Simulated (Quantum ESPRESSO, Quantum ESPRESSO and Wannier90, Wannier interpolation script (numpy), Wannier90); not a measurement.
## 2H RuBr2 monolayer: intrinsic Hall effects

Aim: the intrinsic anomalous Hall and Nernst conductivities of 2H RuBr2 monolayer, and how far they are converged.

Main program and level: Quantum ESPRESSO and Wannier90; PBE with U = 1 eV on Ru, plane waves, spinors with spin–orbit coupling; Wannier interpolation.

### Step 1. Set-up

The cell holds 3 atoms: 1 Ru and 2 Br. Cell: a = 3.389 Å, b = 3.389 Å, c = 16.450 Å, α = 90.0°, β = 90.0°, γ = 120.0°. own sheet built from covalent radii, 13 A of vacuum; start for a relaxation. Vacuum lies along c.

 

### Step 2. Coarse relaxation

The built sheet is only a guess, so atoms and in-plane cell are relaxed first, cheaply: no spin–orbit coupling and a coarse mesh. The height of the cell is held.

File relax.in:

```
&control
  calculation = 'vc-relax', prefix = 'w', outdir = './tmp', pseudo_dir = './pseudo', forc_conv_thr = 2e-03, etot_conv_thr = 1e-5, nstep = 45
/
&system
  ibrav = 0, nat = 3, ntyp = 2
  ecutwfc = 76
  occupations = 'smearing', smearing = 'fd', degauss = 0.003675
  nspin = 2
  starting_magnetization(1) = 0.188
/
&electrons
  conv_thr = 1e-09, mixing_beta = 0.4, electron_maxstep = 100
/
&ions
/
&cell
  cell_dofree = '2Dxy', press_conv_thr = 2.0
/
CELL_PARAMETERS angstrom
 3.3888400000 0.0000000000 0.0000000000
 -1.6944200000 2.9348220000 0.0000000000
 0.0000000000 0.0000000000 16.4500000000
ATOMIC_SPECIES
 Ru 1.0 Ru.upf
 Br 1.0 Br.upf
ATOMIC_POSITIONS crystal
 Ru 0.0000000000 0.0000000000 0.5000000000
 Br 0.3333333300 0.6666666700 0.6047169100
 Br 0.3333333300 0.6666666700 0.3952830900
K_POINTS automatic
 6 6 1 0 0 0
HUBBARD ortho-atomic
 U Ru-4d 1.0
```

On the command line:

```bash
$ OMP_NUM_THREADS=1 mpirun -n 4 pw.x -nk 4 -in relax.in > relax.out
```

Output:

```text
[excerpt: banner, timings and solver notes left out]
Program PWSCF v.7.5 starts
     bravais-lattice index     =            0
     lattice parameter (alat)  =       6.4040  a.u.
     unit-cell volume          =    1104.0668 (a.u.)^3
     number of atoms/cell      =            3
     number of atomic types    =            2
     number of electrons       =        30.00
     number of Kohn-Sham states=           19
[...]
Called by h_psi:
                                        0.00s GPU  (    2130 calls)
     General routines
     Parallel routines
     Hubbard U routines
=------------------------------------------------------------------------------=
   JOB DONE.
=------------------------------------------------------------------------------=
=------------------------------------------------------------------------------=
   JOB DONE.
=------------------------------------------------------------------------------=
[key lines of the parts left out:]
!    total energy              =    -264.99069734 Ry
total magnetization       =     3.99 Bohr mag/cell
the Fermi energy is    -0.3002 ev
convergence has been achieved in  15 iterations
```

Wall time 3.6 min (4 MPI ranks of Arm Neoverse V2, shared host).

Over 12 geometries the lattice constant goes from 3.389 to 3.623 Å and the thickness between the outer atoms from 3.45 to 3.50 Å; the total force ends at 9.0e-4 eV/Å.

### Step 3. Relaxation

A finer mesh and a tighter force limit carry the relaxation on; a new start also renews the basis for the changed cell.

File relax.in:

```
&control
  calculation = 'vc-relax', prefix = 'w', outdir = './tmp', pseudo_dir = './pseudo', forc_conv_thr = 4e-04, etot_conv_thr = 1e-5, nstep = 45
/
&system
  ibrav = 0, nat = 3, ntyp = 2
  ecutwfc = 76
  occupations = 'smearing', smearing = 'fd', degauss = 0.003675
  nspin = 2
  starting_magnetization(1) = 0.188
/
&electrons
  conv_thr = 1e-09, mixing_beta = 0.4, electron_maxstep = 100
/
&ions
/
&cell
  cell_dofree = '2Dxy', press_conv_thr = 0.5
/
CELL_PARAMETERS angstrom
 3.6232835139 0.0000000000 0.0000000000
 -1.8116417570 3.1378555682 0.0000000000
 0.0000000000 0.0000000000 16.4500000000
ATOMIC_SPECIES
 Ru 1.0 Ru.upf
 Br 1.0 Br.upf
ATOMIC_POSITIONS crystal
 Ru 0.0000000000 0.0000000000 0.5000000000
 Br 0.3333333333 0.6666666667 0.6064929718
 Br 0.3333333333 0.6666666667 0.3935070282
K_POINTS automatic
 7 7 1 0 0 0
HUBBARD ortho-atomic
 U Ru-4d 1.0
```

Output:

```text
[excerpt: banner, timings and solver notes left out]
[banner, memory and clock lines left out]
     bravais-lattice index     =            0
     lattice parameter (alat)  =       6.8470  a.u.
     unit-cell volume          =    1262.1116 (a.u.)^3
     number of atoms/cell      =            3
     number of atomic types    =            2
     number of electrons       =        30.00
[...]
total   stress  (Ry/bohr**3)                   (kbar)     P=       -0.19
   0.00000056   0.00000000   0.00000000            0.08        0.00        0.00
   0.00000000   0.00000056  -0.00000000            0.00        0.08       -0.00
   0.00000000  -0.00000000  -0.00000498            0.00       -0.00       -0.73
     XML data file, charge density, pseudopotentials, collected wavefunctions
                                        0.00s GPU  (    1664 calls)
     Hubbard U routines
     Hubbard U routines
[key lines of the parts left out:]
!    total energy              =    -264.99117068 Ry
total magnetization       =     4.00 Bohr mag/cell
the Fermi energy is    -0.4014 ev
convergence has been achieved in  15 iterations
```

Elapsed: 3.4 min, on 4 MPI ranks; 13 min of CPU time.

Over 10 geometries the lattice constant goes from 3.623 to 3.657 Å and the thickness between the outer atoms from 3.50 to 3.48 Å; the total force ends at 0.0035 eV/Å.

### Step 4. SCF on spinors

Anomalous and spin Hall currents need spin–orbit coupling here, so the states are spinors from the start. The run fixes the density and the energy scale for the windows of the Wannier step. With the coupling on, the direction of the moments lowers the symmetry and decides which components may be finite.

Starting order: parallel moments, majority spin along (0.00, 0.00, 1.00).

File scf.in:

```
&control
  calculation = 'scf', prefix = 'w', outdir = './tmp', pseudo_dir = './pseudo'
/
&system
  ibrav = 0, nat = 3, ntyp = 2
  ecutwfc = 71
  occupations = 'smearing', smearing = 'mv', degauss = 0.009996
  nbnd = 39
  noncolin = .true., lspinorb = .true.
  starting_magnetization(1) = 0.188, angle1(1) = 0.0000, angle2(1) = 0.0000
/
&electrons
  conv_thr = 1e-09, mixing_beta = 0.1, mixing_mode = 'plain', electron_maxstep = 100
/
CELL_PARAMETERS angstrom
 3.65688516 0.00000000 0.00000000
 -1.82844258 3.16695545 0.00000000
 0.00000000 0.00000000 16.45000000
ATOMIC_SPECIES
 Ru 1.0 Ru.upf
 Br 1.0 Br.upf
ATOMIC_POSITIONS crystal
 Ru 0.00000000 0.00000000 0.50000000
 Br 0.33333333 0.66666667 0.60577661
 Br 0.33333333 0.66666667 0.39422339
K_POINTS automatic
 7 7 1 0 0 0
HUBBARD ortho-atomic
 U Ru-4d 1.0
```

On the command line:

```bash
$ OMP_NUM_THREADS=1 mpirun -n 4 pw.x -nk 4 -in scf.in > scf.out
```

Output:

```text
[excerpt: banner, timings and solver notes left out]
[banner, memory and clock lines left out]
     bravais-lattice index     =            0
     lattice parameter (alat)  =       6.9105  a.u.
     unit-cell volume          =    1285.6294 (a.u.)^3
     number of atoms/cell      =            3
     number of atomic types    =            2
     number of electrons       =        30.00
     number of Kohn-Sham states=           39
     kinetic-energy cutoff     =      71.0000  Ry
     charge density cutoff     =     284.0000  Ry
     scf convergence threshold =      1.0E-09
     mixing beta               =       0.1000
     number of iterations used =            8  plain     mixing
     Exchange-correlation= PBE
                           (   1   4   3   4   0   0   0)
     Noncollinear calculation with spin-orbit
     Hubbard projectors: ortho-atomic
     Hubbard parameters of DFT+U (Dudarev formulation) in eV:
     U(Ru-4d) =  1.0000
     Internal variables: lda_plus_u =T, lda_plus_u_kind = 0
     Internal variables: orbital_resolved =F, hub_pot_fix =F, apply_U = F
     celldm(1)=   6.910511  celldm(2)=   0.000000  celldm(3)=   0.000000
     celldm(4)=   0.000000  celldm(5)=   0.000000  celldm(6)=   0.000000
     crystal axes: (cart. coord. in units of alat)
               a(1) = (   1.000000   0.000000   0.000000 )
               a(2) = (  -0.500000   0.866025   0.000000 )
               a(3) = (   0.000000   0.000000   4.498364 )
     reciprocal axes: (cart. coord. in units 2 pi/alat)
               b(1) = (  1.000000  0.577350 -0.000000 )
               b(2) = (  0.000000  1.154701  0.000000 )
               b(3) = (  0.000000 -0.000000  0.222303 )
     PseudoPot. # 1 for Ru read from file:
     ./pseudo/Ru.upf
     Pseudo is Norm-conserving + core correction, Zval = 16.0
     Generated using ONCVPSP code by D. R. Hamann
     PseudoPot. # 2 for Br read from file:
     ./pseudo/Br.upf
     Pseudo is Norm-conserving + core correction, Zval =  7.0
     Generated using ONCVPSP code by D. R. Hamann
     atomic species   valence    mass     pseudopotential
     Ru               16.00     1.00000     Ru( 1.00)
     Br                7.00     1.00000     Br( 1.00)
     12 Sym. Ops. (no inversion) found
   Cartesian axes
     site n.     atom                  positions (alat units)
         1        Ru     tau(   1) = (   0.0000000   0.0000000   2.2491819  )
[... cut ...]
   -74.1691 -71.8484 -46.0821 -45.3011 -43.2530 -41.8893 -41.2092 -40.7794
   -15.8365 -15.5315 -15.4939 -15.1674  -5.6124  -5.0976  -5.0369  -4.7504
    -4.5811  -4.2386  -4.1221  -3.6120  -3.3909  -3.1541  -3.1064  -2.8428
    -2.7071  -1.7314  -1.6645  -1.6112  -1.1591  -0.7580   0.1656   0.3690
     0.7650   1.2035   3.7054   4.3004   5.2634   5.5027   5.5285
          k =-0.1429 0.4124 0.0000 ( 13001 PWs)   bands (ev):
   -74.1686 -71.8478 -46.0866 -45.3018 -43.2596 -41.8930 -41.2086 -40.7877
   -15.6057 -15.3853 -15.2534 -15.0023  -5.6741  -5.3824  -5.1795  -5.0294
    -4.6859  -4.5864  -4.3328  -3.8699  -3.5682  -3.5288  -3.4672  -3.1228
    -2.8580  -2.1208  -1.7927  -1.2830  -1.0894  -0.6495   0.2251   0.3079
     1.0665   1.4610   3.9755   4.7277   5.3399   5.7362   6.4816
          k =-0.1429 0.5774 0.0000 ( 12990 PWs)   bands (ev):
   -74.1685 -71.8476 -46.0886 -45.3021 -43.2624 -41.8946 -41.2083 -40.7914
   -15.4973 -15.3162 -15.1395 -14.9250  -5.8257  -5.6506  -5.3253  -5.1905
    -4.6636  -4.6590  -4.4367  -3.8012  -3.7867  -3.6220  -3.3865  -3.2573
    -2.9325  -2.2824  -1.8258  -1.0017  -0.8884  -0.7103   0.1342   0.4335
     1.3202   1.4650   3.6313   4.3159   5.1806   5.7366   6.9046
          k =-0.2857 0.4949 0.0000 ( 12933 PWs)   bands (ev):
   -74.1682 -71.8475 -46.0892 -45.3021 -43.2628 -41.8946 -41.2082 -40.7926
   -15.4748 -15.2984 -15.1123 -14.9060  -5.7748  -5.4324  -5.1583  -5.0133
    -4.5337  -4.4900  -4.4479  -4.4188  -3.9483  -3.8838  -3.8230  -3.5181
    -2.9538  -2.3250  -1.5956  -1.1328  -0.7891  -0.6684  -0.0838   0.5873
     1.1975   1.5409   4.0913   4.7583   5.0272   5.5972   6.9773
     the Fermi energy is    -0.2711 ev
     WARNING: integrated charge=    30.00449715, expected=    30.00000000
!    total energy              =    -264.98938310 Ry
     estimated scf accuracy    <          4.2E-10 Ry
     smearing contrib. (-TS)   =       0.00003477 Ry
     internal energy E=F+TS    =    -264.98941788 Ry
     The total energy is F=E-TS. E is the sum of the following terms:
     one-electron contribution =    -843.69226819 Ry
     hartree contribution      =     423.83745362 Ry
     xc contribution           =     -54.80538748 Ry
     ewald contribution        =     209.62975905 Ry
     Hubbard energy            =       0.04102512 Ry
     total magnetization       =     0.00    -0.00     3.95 Bohr mag/cell
     absolute magnetization    =     3.98 Bohr mag/cell
     convergence has been achieved in  22 iterations
     XML data file, charge density, pseudopotentials, collected wavefunctions
                                        0.00s GPU  (     266 calls)
     Hubbard U routines
Note: The following floating-point exceptions are signalling: IEEE_UNDERFLOW_FLAG
Note: The following floating-point exceptions are signalling: IEEE_UNDERFLOW_FLAG
Note: The following floating-point exceptions are signalling: IEEE_UNDERFLOW_FLAG
Note: The following floating-point exceptions are signalling: IEEE_UNDERFLOW_FLAG
Note: The following floating-point exceptions are signalling: IEEE_UNDERFLOW_FLAG
Note: The following floating-point exceptions are signalling: IEEE_UNDERFLOW_FLAG
Note: The following floating-point exceptions are signalling: IEEE_UNDERFLOW_FLAG
```

The job ended after 1.9 min (4 MPI ranks; 7.8 min of CPU time).

Numbers from this step:

* Fermi energy: -0.2711 eV
* magnetization: 0, 0, 3.95 μB
* absolute magnetization: 3.98 μB

Spin moment in the sphere by atom:

| atom | x (μB) | y (μB) | z (μB) | size |
| --- | --- | --- | --- | --- |
| Ru1 | 0.00 | 0.00 | 2.94 | 2.94 |
| Br2 | 0.00 | 0.00 | 0.30 | 0.30 |
| Br3 | 0.00 | 0.00 | 0.30 | 0.30 |

The run ends ferromagnetic, in the typed pattern.

### Step 5. Reference path

A path that lies mostly off the mesh serves as the test of the interpolation.

File bands.in:

```
&control
  calculation = 'bands', prefix = 'w', outdir = './tmp', pseudo_dir = './pseudo', verbosity = 'low'
/
&system
  ibrav = 0, nat = 3, ntyp = 2
  ecutwfc = 71
  occupations = 'smearing', smearing = 'mv', degauss = 0.009996
  nbnd = 39
  noncolin = .true., lspinorb = .true.
  starting_magnetization(1) = 0.188, angle1(1) = 0.0000, angle2(1) = 0.0000
/
&electrons
  conv_thr = 1e-09, mixing_beta = 0.1, mixing_mode = 'plain', electron_maxstep = 100, diago_full_acc = .true.
/
CELL_PARAMETERS angstrom
 3.65688516 0.00000000 0.00000000
 -1.82844258 3.16695545 0.00000000
 0.00000000 0.00000000 16.45000000
ATOMIC_SPECIES
 Ru 1.0 Ru.upf
 Br 1.0 Br.upf
ATOMIC_POSITIONS crystal
 Ru 0.00000000 0.00000000 0.50000000
 Br 0.33333333 0.66666667 0.60577661
 Br 0.33333333 0.66666667 0.39422339
K_POINTS crystal_b
4
 0.00000000 0.00000000 0.00000000 10
 0.50000000 -0.00000000 0.00000000 10
 0.33333333 0.33333333 0.00000000 10
 0.00000000 0.00000000 0.00000000 10
HUBBARD ortho-atomic
 U Ru-4d 1.0
```

On the command line:

```bash
$ OMP_NUM_THREADS=1 mpirun -n 4 pw.x -nk 4 -in bands.in > bands.out
```

Output:

```text
[excerpt: banner, timings and solver notes left out]
[banner, memory and clock lines left out]
     bravais-lattice index     =            0
     lattice parameter (alat)  =       6.9105  a.u.
     unit-cell volume          =    1285.6294 (a.u.)^3
     number of atoms/cell      =            3
     number of atomic types    =            2
     number of electrons       =        30.00
     number of Kohn-Sham states=           39
     kinetic-energy cutoff     =      71.0000  Ry
     charge density cutoff     =     284.0000  Ry
     Exchange-correlation= PBE
[...]
0.00s GPU  (     566 calls)
     Hubbard U routines
Note: The following floating-point exceptions are signalling: IEEE_UNDERFLOW_FLAG
Note: The following floating-point exceptions are signalling: IEEE_UNDERFLOW_FLAG
Note: The following floating-point exceptions are signalling: IEEE_UNDERFLOW_FLAG
Note: The following floating-point exceptions are signalling: IEEE_UNDERFLOW_FLAG
Note: The following floating-point exceptions are signalling: IEEE_UNDERFLOW_FLAG
Note: The following floating-point exceptions are signalling: IEEE_UNDERFLOW_FLAG
Note: The following floating-point exceptions are signalling: IEEE_UNDERFLOW_FLAG
```

Run time: 2.1 min. Hardware: 4 MPI ranks.

### Step 6. Non-self-consistent run

This interface needs every point of a uniform mesh, without symmetry, and many empty states for the outer window.

File nscf.in:

```
&control
  calculation = 'nscf', prefix = 'w', outdir = './tmp', pseudo_dir = './pseudo', verbosity = 'low'
/
&system
  ibrav = 0, nat = 3, ntyp = 2
  ecutwfc = 71
  occupations = 'smearing', smearing = 'mv', degauss = 0.009996
  nbnd = 102
  noncolin = .true., lspinorb = .true.
  starting_magnetization(1) = 0.188, angle1(1) = 0.0000, angle2(1) = 0.0000
  nosym = .true., noinv = .true.
/
&electrons
  conv_thr = 1e-09, mixing_beta = 0.1, mixing_mode = 'plain', electron_maxstep = 100, diago_full_acc = .true.
/
CELL_PARAMETERS angstrom
 3.65688516 0.00000000 0.00000000
 -1.82844258 3.16695545 0.00000000
 0.00000000 0.00000000 16.45000000
ATOMIC_SPECIES
 Ru 1.0 Ru.upf
 Br 1.0 Br.upf
ATOMIC_POSITIONS crystal
 Ru 0.00000000 0.00000000 0.50000000
 Br 0.33333333 0.66666667 0.60577661
 Br 0.33333333 0.66666667 0.39422339
K_POINTS crystal
16
 0.0000000000 0.0000000000 0.0000000000 0.06250000
 0.0000000000 0.2500000000 0.0000000000 0.06250000
 0.0000000000 0.5000000000 0.0000000000 0.06250000
 ... (the rest of the uniform mesh)
HUBBARD ortho-atomic
 U Ru-4d 1.0
```

On the command line:

```bash
$ OMP_NUM_THREADS=1 mpirun -n 4 pw.x -nk 4 -in nscf.in > nscf.out
```

Output:

```text
[excerpt: banner, timings and solver notes left out]
[banner, memory and clock lines left out]
     bravais-lattice index     =            0
     lattice parameter (alat)  =       6.9105  a.u.
     unit-cell volume          =    1285.6294 (a.u.)^3
     number of atoms/cell      =            3
     number of atomic types    =            2
     number of electrons       =        30.00
     number of Kohn-Sham states=          102
     kinetic-energy cutoff     =      71.0000  Ry
     charge density cutoff     =     284.0000  Ry
[...]
Hubbard U routines
Note: The following floating-point exceptions are signalling: IEEE_UNDERFLOW_FLAG
Note: The following floating-point exceptions are signalling: IEEE_UNDERFLOW_FLAG
Note: The following floating-point exceptions are signalling: IEEE_UNDERFLOW_FLAG
Note: The following floating-point exceptions are signalling: IEEE_UNDERFLOW_FLAG
Note: The following floating-point exceptions are signalling: IEEE_UNDERFLOW_FLAG
Note: The following floating-point exceptions are signalling: IEEE_UNDERFLOW_FLAG
Note: The following floating-point exceptions are signalling: IEEE_UNDERFLOW_FLAG
[key lines of the parts left out:]
the Fermi energy is    -0.2057 ev
```

Wall time 4.2 min (4 MPI ranks).

### Step 7. Overlaps, projections and spin matrices

Overlaps between neighbouring points give spreads and the position operator; the spin matrices serve the spin current.

File pw2wan.in:

```
&inputpp
  outdir = './tmp', prefix = 'w', seedname = 'w'
  write_mmn = .true., write_amn = .true., write_spn = .true., spn_formatted = .true.
/
```

On the command line:

```bash
$ OMP_NUM_THREADS=1 mpirun -n 4 pw2wannier90.x -in pw2wan.in > pw2wannier90.out
```

Output:

```text
[excerpt: banner, timings and solver notes left out]
[banner, memory and clock lines left out]
     Reading nscf_save data
     ./tmp/w.save/
     IMPORTANT: XC functional enforced from input :
     Exchange-correlation= PBE
                           (   1   4   3   4   0   0   0)
     Any further DFT definition will be discarded
     Please, verify this is what you really want
     Reading collected, re-writing distributed wavefunctions
      Spin CASE ( non-collinear )
  Wannier mode is: standalone
  -----------------
  *** Reading nnkp
  -----------------
[...]
0.000000    0.000000    2.249182  2  1  1    1.000000
[... cut ...]
  *** Compute  A projections
  Number of local k points =       16
  AMN calculated
  ---------------
  *** Compute  M
  ---------------
  Number of local k points =       16
  MMN calculated
  ------------------
  *** Compute  Spin
  ------------------
  Number of local k points =       16
  SPIN calculated
  *** Orbital terms are not computed
  *** SHC terms are not computed
  ----------------
  *** Write bands
  ----------------
  *** Plot info is not printed
  *** Parity info is not printed
  ------------
  *** Stop pp
  ------------
     Internal routines:
     Internal routines:
```

It took 31 s on 4 MPI ranks; 2.1 min of CPU time.

(Part 1 of 3 ends here.)

[Logs and program files are shortened in this print: banners, set-up blocks, solver, clock and traceback lines can be left out without a mark of their own.]

[Logs are printed without paths, hosts, clocks, repeated set-up lines and the standing remarks that a program may print on its own settings, such as how far it seeks lower states.]

[Hosts, paths, dates, database ids (printed as entryN), source tags and the programs' standing remarks are cut or masked in the printed files.]

[Where a cell is said to come from a database of computed structures, the database is the Materials Project.]

[Lattice constants of own cells that a recipe calls measured were typed without a cited source.]
